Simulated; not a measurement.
## YSn3 (Pm-3m): coupling and resistivity by level of theory

Aim: compare λ and ρ(T) of YSn3 (Pm-3m) across functionals, potentials and cells.

Method: DFT PBEsol, scalar-relativistic, plane waves, PAW, in the first sound run; inputs show where later runs differ.

**1. The structure**

The structure is cubic, space group Pm-3m (No. 221). Conventional cell: a = 4.666 Å, b = 4.666 Å, c = 4.666 Å, α = 90.00°, β = 90.00°, γ = 90.00°. Nearest to Y lie 12 Sn at 3.30 Å. Sn has 4 Y at 3.30 Å and 8 Sn at 3.30 Å nearest. Farther neighbours are not listed.

**2. Relaxing cell and atoms**

Lattice constant and positions set the bands and the force constants, so the cell is relaxed first.

Contents of input.yaml:

```yaml
crystal:
  lattice:
    - [4.666, 0.0, 0.0]
    - [0.0, 4.666, 0.0]
    - [0.0, 0.0, 4.666]
  atoms:
    - { symbol: "Y", position: [0.0, 0.0, 0.0] }
    - { symbol: Sn, position: [0.0, 0.5, 0.5] }
    - { symbol: Sn, position: [0.5, 0.0, 0.5] }
    - { symbol: Sn, position: [0.5, 0.5, 0.0] }
kpoints:
  mp_grid: { grid: [6, 6, 6] }
hamiltonian:
  xc: pbesol
scf:
  occupations: { method: gaussian, width: 0.1 }
output:
  forces: true
  stress: true
  eigenvalues: true
relax:
  adjacent_minimum: "off"
  f_tol: 0.005
  max_steps: 80
  cell: { stress_tol: 0.05 }
```

Run with:

```
dft run input.yaml --threads 16 --pin off --max-ram 122880MiB --backend cuda --events-out ev --progress --plain --runs-dir out
```

Numbers of over 12 decimals in the logs are rounded to 6 here.

The program printed:

```text
[the first part of the log is left out]
  E_aug_tail   = 0.000002  (compensation charges beyond the density's cutoff)
  E_ewald      = -5009.402988
  E_core_change = 1.003292  (= ΣΔE_core)
  E_smearing   = -0.011346  (= −TS)
  E_closure    = -0.000000  (closes the sum)
  Σ components = -21646.417602   (vs F -21646.417602, Δ=0.00e0)
--- Forces (eV/Å), atoms counted from 1 ---
  atom   1  Y      0.00000000     0.00000000    -0.00000000
  atom   2  Sn     0.00000000    -0.00000000     0.00000000
  atom   3  Sn     0.00000000     0.00000000     0.00000000
  atom   4  Sn     0.00000000     0.00000000     0.00000000
  max |Σ_I F_I| component: 1.63e-27 eV/Å
--- Stress (GPa, compression-positive) ---
       -0.009046       0.000000      -0.000000
        0.000000      -0.009046      -0.000000
       -0.000000      -0.000000      -0.009046
  P = ⅓ Tr σ = -0.0090 GPa (-0.090 kbar)
--- Band table (eV; the first three rows and the last of 20) ---
  k-point 0: bands = ["-30.7550", "-10.8011", "-10.8011", "-10.8011", "-9.2153", "-9.2153", "-9.2153", "-9.2149", "-9.0757", "-9.0757", "-9.0265", "-9.0265", "-9.0254", "-9.0254", "-9.0254", "-8.9188", "-8.9188", "-8.9188", "-8.9003", "1.2959", "7.0706", "7.0706", "9.1870", "9.1870", "9.1870", "13.6188", "13.6188", "13.6188", "13.6474", "14.2462", "14.2462", "14.2462"]
  k-point 1: bands = ["-30.7548", "-10.8139", "-10.8059", "-10.8059", "-9.2127", "-9.2004", "-9.1957", "-9.1957", "-9.0728", "-9.0651", "-9.0351", "-9.0279", "-9.0261", "-9.0195", "-9.0195", "-8.9389", "-8.9389", "-8.9188", "-8.9096", "1.5033", "6.0960", "7.2139", "9.2657", "9.2657", "9.9827", "12.3861", "12.7893", "12.7893", "13.6518", "14.1951", "14.6502", "15.3833"]
  k-point 2: bands = ["-30.7544", "-10.8390", "-10.8155", "-10.8155", "-9.2074", "-9.1642", "-9.1424", "-9.1424", "-9.0689", "-9.0575", "-9.0393", "-9.0331", "-9.0243", "-9.0108", "-9.0108", "-8.9901", "-8.9901", "-8.9337", "-8.9188", "2.0984", "4.6218", "7.5877", "9.4264", "9.4264", "10.9035", "11.2100", "12.1766", "12.1766", "13.7215", "14.2506", "14.6731", "15.3074"]
  k-point 19: bands = ["-30.7530", "-10.8232", "-10.8232", "-10.8232", "-9.1526", "-9.1526", "-9.1526", "-9.1117", "-9.1117", "-9.1117", "-9.1110", "-9.0412", "-9.0412", "-9.0412", "-8.9988", "-8.9988", "-8.9181", "-8.9181", "-8.9181", "5.0298", "5.0298", "5.0298", "7.1563", "8.5898", "8.5898", "8.5898", "13.0664", "14.7510", "14.7510", "15.6092", "15.6092", "15.6092"]
--- Relaxed structure (3 steps of the walk, 3 accepted, 1 SCFs on fresh bases) ---
  F+E_penalty+E_count = -21646.41760168 eV   max|allowed force component| = 1.515e-27 eV/Å   (the final SCF, on the basis selected at the relaxed cell)
  cell:  # Å, volume = 100.5092 Å³
    - [4.649454, 0, 0]
    - [0, 4.649454, 0.0]
    - [0, 0.0, 4.649454]
  atoms:
    - { symbol: Y, position: [0, 0, 0] }
    - { symbol: Sn, position: [0, 0.5, 0.5] }
    - { symbol: Sn, position: [0.5, 0, 0.5] }
    - { symbol: Sn, position: [0.5, 0.5, 0] }
```

The job ended after 2.6 s (1 × NVIDIA GB200 with 16 threads of Arm Neoverse V2, shared host; peak memory 1.1 GiB).

Relaxation path:

```csv
step,energy less that of the first step (eV),largest force component (eV/Å),pressure (GPa),volume (Å³)
1,0.0000,0.0000,-0.67,101.59
2,-0.0019,0.0000,0.40,99.88
3,-0.0025,0.0000,-0.01,100.51
4,-0.0023,0.0000,-0.01,100.51
```

The log counts 1 steps on a newly chosen plane-wave basis, not all of them marked here; energy and pressure can jump at such steps.

```csv
"conventional cell, symmetrised",before,after,change
a (Å),4.666,4.649,-0.4 %
b (Å),4.666,4.649,-0.4 %
c (Å),4.666,4.649,-0.4 %
volume (Å³/atom),25.40,25.13,-1.1 %
```

The relaxed structure:

```cif
data_structure
_symmetry_space_group_name_H-M 'P 1'
_symmetry_Int_Tables_number 1
_cell_length_a 4.6495
_cell_length_b 4.6495
_cell_length_c 4.6495
_cell_angle_alpha 90.000
_cell_angle_beta 90.000
_cell_angle_gamma 90.000
_cell_volume 100.51
loop_
_atom_site_label
_atom_site_type_symbol
_atom_site_fract_x
_atom_site_fract_y
_atom_site_fract_z
_atom_site_occupancy
Y1 Y 0.00000 0.00000 0.00000 1
Sn2 Sn 0.00000 0.50000 0.50000 1
Sn3 Sn 0.50000 0.00000 0.50000 1
Sn4 Sn 0.50000 0.50000 0.00000 1
```

This step gave:

```
pressure          : -0.009046 GPa
volume per atom   : 25.13 Å³/atom
metallic on mesh  : yes
gap on the k-mesh : 0 eV
```

The largest force is now zero by symmetry and the largest stress component 0.0090 GPa.

**3. Relaxing tightly for phonons (LDA, PAW)**

The cell is relaxed at this level, with tight thresholds.

This step: DFT LDA, scalar-relativistic, plane waves, PAW.

Contents of input.yaml:

```yaml
crystal:
  lattice:
    - [4.6494539088, 0.0, 0.0]
    - [0.0, 4.6494539088, 0.0]
    - [0.0, 0.0, 4.6494539088]
  atoms:
    - { symbol: "Y", position: [0.0, 0.0, 0.0] }
    - { symbol: Sn, position: [0.0, 0.5, 0.5] }
    - { symbol: Sn, position: [0.5, 0.0, 0.5] }
    - { symbol: Sn, position: [0.5, 0.5, 0.0] }
kpoints:
  mp_grid: { grid: [6, 6, 6] }
hamiltonian:
  xc: lda
scf:
  occupations: { method: methfessel_paxton, width: 0.2 }
output:
  forces: true
  stress: true
  eigenvalues: true
relax:
  adjacent_minimum: "off"
  f_tol: 0.001
  max_steps: 60
  cell: { stress_tol: 0.01 }
```

The program printed:

```text
[the first part of the log is left out]
  E_aug_tail   = -0.000001  (compensation charges beyond the density's cutoff)
  E_ewald      = -5057.562354
  E_core_change = 1.604281  (= ΣΔE_core)
  E_smearing   = -0.001564  (= −TS)
  E_closure    = 0.000000  (closes the sum)
  Σ components = -21386.193601   (vs F -21386.193601, Δ=0.00e0)
[...]
--- Stress (GPa, compression-positive) ---
       -0.002729       0.000000       0.000000
        0.000000      -0.002729      -0.000000
        0.000000      -0.000000      -0.002729
  P = ⅓ Tr σ = -0.0027 GPa (-0.027 kbar)
--- Band table (eV; the first three rows and the last of 20) ---
[...]
--- Relaxed structure (4 steps of the walk, 4 accepted, 1 SCFs on fresh bases) ---
[...]
cell:  # Å, volume = 97.6652 Å³
    - [4.605181, 0, 0]
    - [0, 4.605181, 0.0]
    - [0, 0.0, 4.605181]
  atoms:
    - { symbol: Y, position: [0, 0, 0] }
    - { symbol: Sn, position: [0, 0.5, 0.5] }
    - { symbol: Sn, position: [0.5, 0, 0.5] }
    - { symbol: Sn, position: [0.5, 0.5, 0] }
```

Run time: 2.9 s. Hardware: 1 × NVIDIA GB200 with 16 threads; peak memory 1.1 GiB; 5.5 s of CPU time.

Step by step:

```csv
step,energy less that of the first step (eV),largest force component (eV/Å),pressure (GPa),volume (Å³)
1,0.0000,0.0000,-1.85,100.51
2,-0.0108,0.0000,1.28,95.93
3,-0.0173,0.0000,-0.07,97.76
4,-0.0173,0.0000,0.00,97.67
5,-0.0169,0.0000,0.00,97.67
```

The log counts 1 steps on a newly chosen plane-wave basis, not all of them marked here; energy and pressure can jump at such steps.

```csv
"conventional cell, symmetrised",before,after,change
a (Å),4.649,4.605,-1.0 %
b (Å),4.649,4.605,-1.0 %
c (Å),4.649,4.605,-1.0 %
volume (Å³/atom),25.13,24.42,-2.8 %
```

Final coordinates:

```xyz
4
Lattice="4.6052 0.0000 0.0000 0.0000 4.6052 0.0000 0.0000 0.0000 4.6052" Properties=species:S:1:pos:R:3 pbc="T T T"
Y     0.0000    0.0000    0.0000
Sn    0.0000    2.3026    2.3026
Sn    2.3026    0.0000    2.3026
Sn    2.3026    2.3026    0.0000
```

Numbers from this step:

```yaml
pressure: -0.002729 GPa
volume_per_atom: 24.42 Å³/atom
```

The largest force is now zero by symmetry and the largest stress component 0.0027 GPa, small enough for phonons.

[end of part 1 of 4]

[Logs are printed without paths, hosts, clocks, repeated set-up lines and the standing remarks that a program may print on its own settings, such as how far it seeks lower states.]

[Hosts, paths, dates, database ids (printed as entryN), source tags and the programs' standing remarks are cut or masked in the printed files.]
